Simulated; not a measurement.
**H5PbCBr3N2 (CH(NH2)2PbBr3): the gap up the ladder of methods**

Aim: the gap of H5PbCBr3N2 (CH(NH2)2PbBr3) at several levels of theory on one structure, with the time that each takes.

Main program and level: unnamed code; density functionals, hybrids and G0W0, plane waves, PAW.

The structure was built from a prototype and need not be the compound's stable phase.

**1. The starting structure**

The cell holds 12 atoms: 1 C, 5 H, 2 N, 1 Pb and 3 Br. Its edges and angles: a = 5.984 Å, b = 6.014 Å, c = 6.026 Å, α = 87.3°, β = 82.9°, γ = 88.3°.

The structure was relaxed with PBE-D3(BJ). The runs that relaxed it are not among those shown. Spin-orbit coupling is left out unless a step names it. The default PAW set here is soft_2. Its files were made with PBE.

**2. PBE on the 4×4×4 mesh**

Levels along a band path and on the mesh show where this functional puts the band edges.

This step: DFT, PBE, plane waves, PAW.

The input, input.yaml:

```yaml
crystal:
  lattice:
    - [5.9716225396, 0.0836555227, 0.3733151612]
    - [0.0836555227, 6.0123313279, 0.1376531491]
    - [0.3733151612, 0.1376531491, 6.0126109081]
  atoms:
    - { symbol: C, position: [-0.0080806739, 0.9423259139, 0.0406767568] }
    - { symbol: H, position: [-0.0330365294, 0.7899831418, 0.1456491011] }
    - { symbol: "N", position: [0.8657410741, -0.0230587648, 0.8788331602] }
    - { symbol: "N", position: [0.1468596433, 0.076970157, 0.0860630708] }
    - { symbol: H, position: [0.7463904722, 0.8643208011, -0.1414795512] }
    - { symbol: H, position: [0.2420885112, 1.0363619344, 0.2130331227] }
    - { symbol: H, position: [0.8835436284, 0.1139345576, 0.7710105506] }
    - { symbol: H, position: [0.1827247497, 0.2235839324, 0.9983392683] }
    - { symbol: Pb, position: [0.4941329445, 0.4950148107, 0.489117386] }
    - { symbol: Br, position: [0.4824824892, 0.5355243579, -0.0080270524] }
    - { symbol: Br, position: [0.4977697506, -0.0062090058, 0.4835194981] }
    - { symbol: Br, position: [-0.001708368, 0.465964801, 0.5404305924] }
kpoints:
  mp_grid: { grid: [4, 4, 4] }
  band_path:
    path:
      - [[0.0, 0.0, 0.0], [0.5, 0.0, 0.0], [0.5, 0.5, 0.0], [0.0, 0.0, 0.0], [0.5, 0.5, 0.5], [0.5, 0.0, 0.0]]
      - [[0.5, 0.5, 0.0], [0.5, 0.5, 0.5]]
    npoints: 10
hamiltonian:
  xc: pbe
scf:
  occupations: { method: fermi_dirac, width: 0.02 }
  n_extra_bands: 8
output:
  eigenvalues: true
  write_density: true
  write_potential: true
  elf: true
  volumetric_format: npy
```

The run is started by

```bash
> dft run input.yaml --threads 3 --pin off --max-ram 92160MiB --backend cuda --events-out ev --progress --plain --runs-dir out --devices 1 --max-vram 13GiB  # rebuilt from the run's record
```

Numbers of over 12 decimals in the logs are rounded to 6 here.

The program printed:

```text
scf.n_extra_bands = 8 over 27 filled bands (N_el = 54.0): the run solves 35 bands
GPUs: using 1 of 1 available (devices: 1).
Engine: dft, x86_64-unknown-linux-gnu
Pseudopotentials: kind: paw
Pseudopotential: C, paw, valence charge 4, recommended cutoff 420 eV (normal), C.paw
Pseudopotential: H, paw, valence charge 1, recommended cutoff 420 eV (normal), H.paw
Pseudopotential: N, paw, valence charge 5, recommended cutoff 420 eV (normal), N.paw
Pseudopotential: Pb, paw, valence charge 14, recommended cutoff 420 eV (normal), Pb.paw
Pseudopotential: Br, paw, valence charge 7, recommended cutoff 420 eV (normal), Br.paw
Functional definition: PBE
  parameter kappa = 0.804
  parameter beta = 0.066725
  exchange = pbe_x(kappa = kappa, mu = beta*pi^2/3)
  correlation = pbe_c(beta = beta)
device memory: the entry about to start is reckoned to put 3.9 GiB on a device that reports 47.8 GiB free (of which the cap on the GPU budget leaves the run 13.0 GiB)
GPU FFT provider: cuFFT
GPU libraries: cuBLAS 13.8.2, cuFFT 12.4.0, cuSOLVER 12.3.4
Crystal: 12 atoms, lattice volume = 214.888 Å³
Basis set: ecut = 420 eV, 4169 PW (Γ)
Bands: 35, of which v1, the nominal top of the filled ones, is band 27 counted from 1 (26 counted from 0)
Symmetry: 1 space group operations
Space group: P1 (ITA 1), of the structure as read, at distance tolerance 6.0e-5 Å
k-points: 36 of 64 (time reversal used)
Non-local potential: C, projectors of the file, l = 0: 2, l = 1: 2, l = 2: 1
Non-local potential: H, projectors of the file, l = 0: 2, l = 1: 1
Non-local potential: N, projectors of the file, l = 0: 2, l = 1: 2, l = 2: 1
Non-local potential: Pb, projectors of the file, l = 0: 2, l = 1: 2, l = 2: 2, l = 3: 2
Non-local potential: Br, projectors of the file, l = 0: 2, l = 1: 2, l = 2: 2
PAW form: soft (Blöchl's): semilocal exchange-correlation on the pseudo side does not see the compensation charge
PAW one-centre angular grid: C, 110 points (default); XC on 64 Gauss nodes
PAW one-centre angular grid: H, 110 points (default); XC on 64 Gauss nodes
PAW one-centre angular grid: N, 110 points (default); XC on 64 Gauss nodes
PAW one-centre angular grid: Pb, 590 points (default); XC on 64 Gauss nodes
PAW one-centre angular grid: Br, 110 points (default); XC on 64 Gauss nodes
Initial density: superposition of atomic densities (neutral atoms: chi_scale 0, normalization atom), corrected by the library's trained network
Initial wavefunctions: pseudopotential atomic-orbital guess
GPU buffer pool allocated for 81000 grid points (all kernels)
GPU transforms: local potential and band sums: pruned to the plane-wave sphere, on 40×45×45
Functional: x = pbe(κ = 0.804, μ = 0.219515), c = pbe(β = 0.066725)
SCF iter   1: F=—  HF=-21360.228342 eV  |F-HF|=—  |Δ(HF+E_count)|=         —  Δρ=3.14e-3  dr2=3.07e-2  ethr=1.77e-3  ⟨swp⟩=8.6  Hψ=6936  notcnv=0  defer=1
preconditioner: auto → Resta (q_TF=auto, 2.167 Å⁻¹)  ε∞=2.9  [insulator: Δε(μ)=1.986 eV  Ē_g=13.422 eV  σ=0.020 eV  W_gap=1.00  n_scr=32 (ndim 8)  ℏωp=18.3 eV  f_vac=0.084  D(μ)=0.00/eV (n_scr^D=0)  ε∞_Penn≈2.9]
SCF iter   2: F=—  HF=-21360.220998 eV  |F-HF|=—  |Δ(HF+E_count)|=   7.34e-3  Δρ=1.41e-3  dr2=6.10e-3  ethr=5.69e-5  ⟨swp⟩=2.2  Hψ=2358  notcnv=0  defer=119
SCF iter   3: F=—  HF=-21360.219270 eV  |F-HF|=—  |Δ(HF+E_count)|=   1.73e-3  Δρ=3.62e-4  dr2=5.83e-4  ethr=1.13e-5  ⟨swp⟩=2.0  Hψ=1917  notcnv=0  defer=119
SCF iter   4: F=—  HF=-21360.219273 eV  |F-HF|=—  |Δ(HF+E_count)|=   3.08e-6  Δρ=2.13e-4  dr2=1.07e-4  ethr=1.08e-6  ⟨swp⟩=2.0  Hψ=2130  notcnv=0  defer=119
SCF iter   5: F=—  HF=-21360.219305 eV  |F-HF|=—  |Δ(HF+E_count)|=   3.22e-5  Δρ=1.05e-4  dr2=2.36e-5  ethr=1.97e-7  ⟨swp⟩=2.0  Hψ=2021  notcnv=0  defer=119
SCF iter   6: F=—  HF=-21360.219236 eV  |F-HF|=—  |Δ(HF+E_count)|=   6.98e-5  Δρ=2.32e-5  dr2=1.23e-6  ethr=4.37e-8  ⟨swp⟩=2.0  Hψ=1925  notcnv=0  defer=119
SCF iter   7: F=—  HF=-21360.219237 eV  |F-HF|=—  |Δ(HF+E_count)|=   1.07e-6  Δρ=9.99e-6  dr2=2.15e-7  ethr=2.29e-9  ⟨swp⟩=2.0  Hψ=2112  notcnv=0  defer=119
SCF iter   8: F=-21360.219237 eV  HF=-21360.219237 eV  |F-HF|=1.77e-8  |Δ(HF+E_count)|=   1.64e-7  Δρ=2.73e-6  dr2=2.28e-8  ethr=1.85e-10  ⟨swp⟩=10.3  Hψ=4713  notcnv=0
SCF 1 converged in 8 iterations: F = -21360.219237 eV  dr2 = 2.28e-8
[...]
device memory: the entry about to start is reckoned to put 2.7 GiB on a device that reports 42.5 GiB free (of which the cap on the GPU budget leaves the run 13.0 GiB)
NSCF: frozen V_eff on 62 k-points
SCF converged after 8 iterations
Free energy (F): -21360.219237 eV
Harris-Foulkes:  -21360.219237 eV  (|F-HF|=1.77e-8)
Internal energy: -21360.219237 eV  (E = F + TS)
E sigma→0 (E₀):  -21360.219237 eV
Fermi energy:    3.361728 eV
--- Per-component energies (eV) ---
  E_band       = -345.396794
  E_kinetic    = 1109.071990
  E_local      = -3322.002781  (includes V_loc(G=0)·N_el)
  E_nonlocal   = 688.909290
  E_hartree    = 1151.272680
  E_xc         = -1224.470174
  E_vxc        = -708.871317  (∫ρ·V_xc dr)
  E_paw        = -17501.167895  (= ΣΔE_a)
  E_vpaw       = -415.043615  (= ΣTr[D̂ρ^β])
  E_aug_tail   = -0.006151  (compensation charges beyond the density's cutoff)
  E_ewald      = -2261.826194
  E_smearing   = -0.000000  (= −TS)
  E_closure    = -0.000000  (closes the sum)
  Σ components = -21360.219237   (vs F -21360.219237, Δ=0.00e0)
--- Band table (eV; the first three rows and the last of 36) ---
  k-point 0: bands = [... 23 lower, 0.8465, 0.9133, 1.0203, 1.2406, 5.7847, 6.7959, 7.5337, 7.9784, ... 4 higher]
  k-point 1: bands = [... 23 lower, 0.8352, 0.9364, 1.0174, 1.1676, 5.8467, 6.4690, 7.2105, 7.6498, ... 4 higher]
  k-point 2: bands = [... 23 lower, 0.8548, 0.9369, 1.0776, 1.3328, 5.1588, 5.9061, 7.5021, 7.6205, ... 4 higher]
  k-point 35: bands = [... 23 lower, 1.0816, 1.2880, 1.3929, 2.3834, 4.3406, 4.4177, 4.4943, 5.8675, ... 4 higher]
```

Wall time 9.6 s (1 × NVIDIA H100 80GB HBM3 (shared by 6 runs) with 3 threads of AMD EPYC 7R13 (Zen 3), shared host); peak memory 1.1 GiB; 11 s of CPU time.

This step gave:

```
filled bands         : 27
gap                  : 1.955 eV
valence top at       : R
conduction bottom at : k = (0.450, 0.450, 0.450)
least direct gap     : 1.957 eV
```

Over mesh and path the gap is 1.955 eV, from k = (0.500, 0.500, 0.500) to k = (0.450, 0.450, 0.450). The least direct gap found is 1.957 eV, at k = (0.500, 0.500, 0.500). On the 4×4×4 mesh alone the same run gives 1.957 eV, so that mesh misses an edge of PBE: 1.957 − 1.955 = +0.002 eV.

**3. PBE+SOC on the 4×4×4 mesh**

This run has two-component orbitals with spin-orbit coupling.

This step: DFT, PBE with spin-orbit coupling, plane waves, PAW.

Changes to input.yaml since step 2:

```diff
@@ -22,5 +22,8 @@
     path:
-      - [[0.0, 0.0, 0.0], [0.5, 0.0, 0.0], [0.5, 0.5, 0.0], [0.0, 0.0, 0.0], [0.5, 0.5, 0.5], [0.5, 0.0, 0.0]]
-      - [[0.5, 0.5, 0.0], [0.5, 0.5, 0.5]]
-    npoints: 10
+      - [0.0, 0.0, 0.0]
+      - [0.5, 0.0, 0.0]
+      - [0.5, 0.5, 0.0]
+      - [0.5, 0.5, 0.5]
+      - [0.45, 0.45, 0.45]
+    npoints: 1
 hamiltonian:
@@ -28,9 +31,8 @@
 scf:
-  occupations: { method: fermi_dirac, width: 0.02 }
-  n_extra_bands: 8
+  occupations: { method: fixed }
+  n_extra_bands: 16
+magnetization:
+  noncollinear: true
+  spin_orbit: true
 output:
   eigenvalues: true
-  write_density: true
-  write_potential: true
-  elf: true
-  volumetric_format: npy
```

The program printed:

```text
[...]
GPUs: using 1 of 1 available (devices: 1).
[...]
non-collinear run that drives no moment, with spin-orbit: no starting moment large enough to seed its density (crystal.atoms[].spin), no starting occupations that ask for one, no magnetisation constraint and no magnetic field, so the semilocal B_xc is pinned to zero
[...]
GPU FFT provider: cuFFT
GPU libraries: cuBLAS 13.8.2, cuFFT 12.4.0, cuSOLVER 12.3.4
Crystal: 12 atoms, lattice volume = 214.888 Å³
Basis set: ecut = 420 eV, 4169 PW (Γ)
Bands: 70, of which v1, the nominal top of the filled ones, is band 54 counted from 1 (53 counted from 0)
Symmetry: 1 space group operations + 1 with time reversal
[...]
k-points: 36 of 64 (time reversal used)
Projection manifold: j_resolved (fully-relativistic pseudo-atomic orbitals)
[...]
GPU buffer pool allocated for 81000 grid points (all kernels)
[...]
site 7: m = (+0.0000, +0.0000, +0.0000) μB, |m| = 0.0000 μB  (R = 0.42 Å)
  site 8: m = (+0.0000, +0.0000, +0.0000) μB, |m| = 0.0000 μB  (R = 1.22 Å)
  site 9: m = (+0.0000, +0.0000, +0.0000) μB, |m| = 0.0000 μB  (R = 1.07 Å)
  site 10: m = (+0.0000, +0.0000, +0.0000) μB, |m| = 0.0000 μB  (R = 0.98 Å)
  site 11: m = (+0.0000, +0.0000, +0.0000) μB, |m| = 0.0000 μB  (R = 1.05 Å)
Free energy (F): -21399.750467 eV
[...]
Internal energy: -21399.750467 eV  (E = F + TS)
E sigma→0 (E₀):  -21399.750467 eV
Fermi energy:    2.429901 eV
[...]
--- Band table (eV; the first three rows and the last of 36) ---
  k-point 0: bands = [... 50 lower, 1.0678, 1.0678, 1.2896, 1.2896, 5.7664, 5.7664, 6.6786, 6.6786, ... 12 higher]
  k-point 1: bands = [... 50 lower, 1.0312, 1.0918, 1.2076, 1.2448, 5.8179, 5.8266, 5.9136, 6.1232, ... 12 higher]
  k-point 2: bands = [... 50 lower, 1.1132, 1.1132, 1.3833, 1.3833, 4.8651, 4.8651, 5.8874, 5.8874, ... 12 higher]
  k-point 35: bands = [... 50 lower, 1.4291, 1.4291, 2.4299, 2.4299, 3.2805, 3.2805, 4.8276, 4.8276, ... 12 higher]
[key lines of the parts left out:]
SCF converged after 10 iterations
Magnetization: |M| = 0.0000 μB,  M = (+0.0000, +0.0000, +0.0000) μB
```

The job ended after 14 s (1 × NVIDIA H100 80GB HBM3 (shared by 6 runs) with 3 threads; peak memory 1.1 GiB).

This step gave:

```
gap                  : 0.8506 eV
valence top at       : R
conduction bottom at : R
least direct gap     : 0.8506 eV
```

Over mesh and listed points the gap is 0.851 eV, direct, at k = (0.500, 0.500, 0.500). PBE+SOC against PBE: 0.851 − 1.955 = −1.104 eV. Mesh, set of files and cutoff are the same, but the conduction bottom lies at another k point, so this need not be the shift of one pair of states. The spin-orbit run sees mesh and listed points alone, so its gap is an upper bound: the coupling can move an edge off these points, the more so as this crystal has no centre of inversion, and the change over the zone, its sign included where it is small, is not known.

**4. HSE06 on the 4×4×4 mesh**

HSE06 mixes in a quarter of exact exchange at short range.

This step: DFT, HSE06, plane waves, PAW.

Changes to input.yaml since step 3:

```diff
@@ -29,9 +29,6 @@
 hamiltonian:
-  xc: pbe
+  xc: hse06
 scf:
   occupations: { method: fixed }
-  n_extra_bands: 16
-magnetization:
-  noncollinear: true
-  spin_orbit: true
+  n_extra_bands: 8
 output:
```

The program printed:

```text
[...]
GPUs: using 1 of 1 available (devices: 1).
[...]
davidson cushion auto → on  (no smearing: the cushion is to keep the highest requested band from converging to the state above it; pin scf.eigensolver.cushion to override)
[...]
GPU FFT provider: cuFFT
GPU libraries: cuBLAS 13.8.2, cuFFT 12.4.0, cuSOLVER 12.3.4
Crystal: 12 atoms, lattice volume = 214.888 Å³
Basis set: ecut = 420 eV, 4169 PW (Γ)
[...]
E sigma→0 (E₀):  -21369.500624 eV
Fermi energy:    1.951287 eV
[...]
--- Band table (eV; the first three rows and the last of 36) ---
  k-point 0: bands = [... 23 lower, -0.0137, 0.0723, 0.1596, 0.4045, 6.3743, 7.1618, 7.9402, 8.4137, ... 4 higher]
  k-point 1: bands = [... 23 lower, -0.0203, 0.0872, 0.1685, 0.3482, 6.4557, 6.8086, 7.6004, 8.0469, ... 4 higher]
  k-point 2: bands = [... 23 lower, -0.0114, 0.0801, 0.2163, 0.6851, 5.3996, 6.5400, 7.8931, 8.0253, ... 4 higher]
  k-point 35: bands = [... 23 lower, 0.2486, 0.4463, 0.5609, 1.9513, 4.5395, 4.6252, 4.7000, 6.4988, ... 4 higher]
[key lines of the parts left out:]
Free energy (F): -21369.500624 eV
```

Run time: 57 s. Hardware: 1 × NVIDIA H100 80GB HBM3 (shared by 6 runs) with 3 threads; peak memory 1.9 GiB.

This step gave:

| Property | Result |
| --- | --- |
| gap | 2.588 eV |
| valence top at | R |
| conduction bottom at | k = (0.450, 0.450, 0.450) |
| least direct gap | 2.588 eV |
| exact-exchange fraction | 0.25 |

Over mesh and listed points the gap is 2.588 eV, from k = (0.500, 0.500, 0.500) to k = (0.450, 0.450, 0.450), and equal within 1 meV to the least direct gap at k = (0.500, 0.500, 0.500). HSE06 against PBE: 2.588 − 1.955 = +0.633 eV, with the same mesh, files and cutoff, and both edges at the same k points.

**5. G0W0@PBE, 4×4×4 mesh, 896 empty bands, screening to 150 eV**

G0W0 replaces the xc potential by a self-energy built once from the orbitals of the start. Levels are corrected in the window of bands that the input names, at points of the mesh.

This step: G0W0 on PBE, plane waves, PAW.

Changes to input.yaml since step 4:

```diff
@@ -20,16 +20,11 @@
   mp_grid: { grid: [4, 4, 4] }
-  band_path:
-    path:
-      - [0.0, 0.0, 0.0]
-      - [0.5, 0.0, 0.0]
-      - [0.5, 0.5, 0.0]
-      - [0.5, 0.5, 0.5]
-      - [0.45, 0.45, 0.45]
-    npoints: 1
 hamiltonian:
-  xc: hse06
+  xc: pbe
 scf:
   occupations: { method: fixed }
-  n_extra_bands: 8
-output:
-  eigenvalues: true
+gw:
+  n_empty_bands: 896
+  ecut_chi: 150.0
+  qp_bands: [v4, c4]
+  qp_kpoints: band_edges
+  screening: { model: contour_deformation }
```

The program printed:

```text
GPUs: using 1 of 1 available (devices: 1).
[...]
GPU FFT provider: cuFFT
GPU libraries: cuBLAS 13.8.2, cuFFT 12.4.0, cuSOLVER 12.3.4
Crystal: 12 atoms, lattice volume = 214.888 Å³
Basis set: ecut = 420 eV, 4169 PW (Γ)
Bands: 39, of which v1, the nominal top of the filled ones, is band 27 counted from 1 (26 counted from 0)
[... 1 set-up line as in the run before ...]
[...]
k-points: 36 of 64 (time reversal used)
[...]
0    31      7.9784    -8.5986    -4.3173   -13.2882  0.7342     8.3554     8.3506  root
[...]
35    28      4.3406    -7.9711    -3.2920   -11.5304  0.7926     4.6091     4.6079  root
    35    29      4.4177    -8.0504    -3.3148   -11.6362  0.7931     4.6899     4.6887  root
    35    30      4.4943    -8.3617    -3.3176   -11.9644  0.7933     4.7808     4.7794  root
    35    31      5.8676    -9.0518    -4.2523   -14.7144  0.7717     7.3243     7.2778  root
[key lines of the parts left out:]
SCF converged after 8 iterations
Free energy (F): -21360.219237 eV
Fermi energy:    2.383384 eV
```

It took 8.7 min on 1 × NVIDIA H100 80GB HBM3 (shared by 6 runs) with 3 threads; peak memory 9.3 GiB; 16 min of CPU time.

Numbers from this step:

| Item | Value |
| --- | --- |
| bands summed | 923 |
| RPA ε∞ on this mesh (eigenvalues) | 4.343, 4.893, 5.218 |
| plane waves in the screening matrix | 879 |
| G0W0 gap over the corrected points | 3.103 eV |
| k of the valence top | -0.5, -0.5, -0.5 |
| k of the conduction bottom | -0.5, -0.5, -0.5 |
| starting gap on the mesh | 1.957 eV |
| Z at the valence top | 0.7724 |
| Z at the conduction bottom | 0.7926 |
| least direct G0W0 gap over the corrected points | 3.103 eV |

Over 23 of 36 irreducible mesh points the G0W0 gap is 3.103 eV, direct, at k = (-0.500, -0.500, -0.500). The PBE gap of this run on the mesh is 1.957 eV. The two states that bound the G0W0 gap lie that far apart at the start, so the correction of the gap is 3.103 − 1.957 = +1.146 eV.

**6. All levels together**

Each gap is the least one over the points named; times are wall times on shared hosts, not benchmarks. A G0W0 time includes the run's own self-consistent start. Runs with listed points see these and the mesh alone, so an edge that moves elsewhere is missed. Symmetry makes (0.500, 0.500, 0.500) and (-0.500, -0.500, -0.500) one point.

```
   level   mesh       files, cutoff  bands summed, screening                            points  gap (eV)               valence top         conduction bottom  least direct gap (eV)     time
     PBE  4×4×4  soft_2 PAW, 420 eV                        -                     mesh and path     1.955     (0.500, 0.500, 0.500)     (0.450, 0.450, 0.450)                  1.957    9.6 s
 PBE+SOC  4×4×4  soft_2 PAW, 420 eV                        -            mesh and listed points     0.851     (0.500, 0.500, 0.500)     (0.500, 0.500, 0.500)                  0.851     14 s
   HSE06  4×4×4  soft_2 PAW, 420 eV                        -            mesh and listed points     2.588     (0.500, 0.500, 0.500)     (0.450, 0.450, 0.450)                  2.588     57 s
G0W0@PBE  4×4×4  soft_2 PAW, 420 eV              923, 150 eV  23 of 36 irreducible mesh points     3.103  (-0.500, -0.500, -0.500)  (-0.500, -0.500, -0.500)                  3.103  8.7 min
```

**7. Outcome**

| Property | Result |
| --- | --- |
| PBE, over mesh and path | 1.955 eV |
| PBE+SOC, over mesh and listed points | 0.851 eV |
| HSE06, over mesh and listed points | 2.588 eV |
| G0W0@PBE, over 23 of 36 irreducible mesh points | 3.103 eV |
| known limits | finite bands, screening cutoff and k mesh; no spin-orbit coupling in G0W0 |

In words: The rows run from 0.851 eV (PBE+SOC) to 3.103 eV (G0W0@PBE). They differ in the points over which the gap was sought as well as in level, so only pairs that share these are like for like. HSE06 against PBE: 2.588 − 1.955 = +0.633 eV, with the same mesh, files and cutoff, and both edges at the same k points. G0W0@PBE moves the gap of its own start on the mesh by 3.103 − 1.957 = +1.146 eV, between the same two levels. Over mesh and path, PBE puts the conduction bottom at k = (0.450, 0.450, 0.450), where no G0W0 correction was computed. The G0W0 gap over the whole zone is therefore not known from this run; at its settings it can only be equal to or under the 3.103 eV found, and no correction is carried over from another point. For the start itself the gap is 1.955 eV over mesh and path and 1.957 eV on the mesh of the G0W0 run. What spin-orbit coupling does to the G0W0 levels was not computed, so no sum with the G0W0 gap is formed. For G0W0@PBE: no second run with other bands and screening cutoff is shown, so the distance to the basis limit is not known. The G0W0 runs are scalar-relativistic. No pair of G0W0 runs that differ in the mesh alone is shown (4×4×4 is a supercell whose nearest images lie 24 Å apart), so the error from the mesh is not known here. G0W0 is shown with one set of atomic data (soft_2 PAW), so the error from the files is not known here.

[Paths, hosts, dates, memory and timing lines, banners, echoed tables and standing remarks are left out of the program output.]

[Logs are printed without paths, hosts, clocks, repeated set-up lines and the standing remarks that a program may print on its own settings, such as how far it seeks lower states.]

[Runs of the session that timed out or met a known fault of the program may be left out.]

[Cells called generated may have been cut or substituted from an entry of the Crystallography Open Database or the Materials Project.]

[Hosts, paths, dates, database ids (printed as entryN), source tags and the programs' standing remarks are cut or masked in the printed files.]

[Where an RPA ε∞ is given, it is that of the G0W0 mesh and is not shown converged in it. Names of k-points follow the symmetry that the program found, which can be lower than the space group named. Band edges on a path are those of the sampled points; other points can move an edge, and change direct to indirect where valleys lie close.]

[Hybrid gaps are those of their k-mesh and are not shown converged in it.]
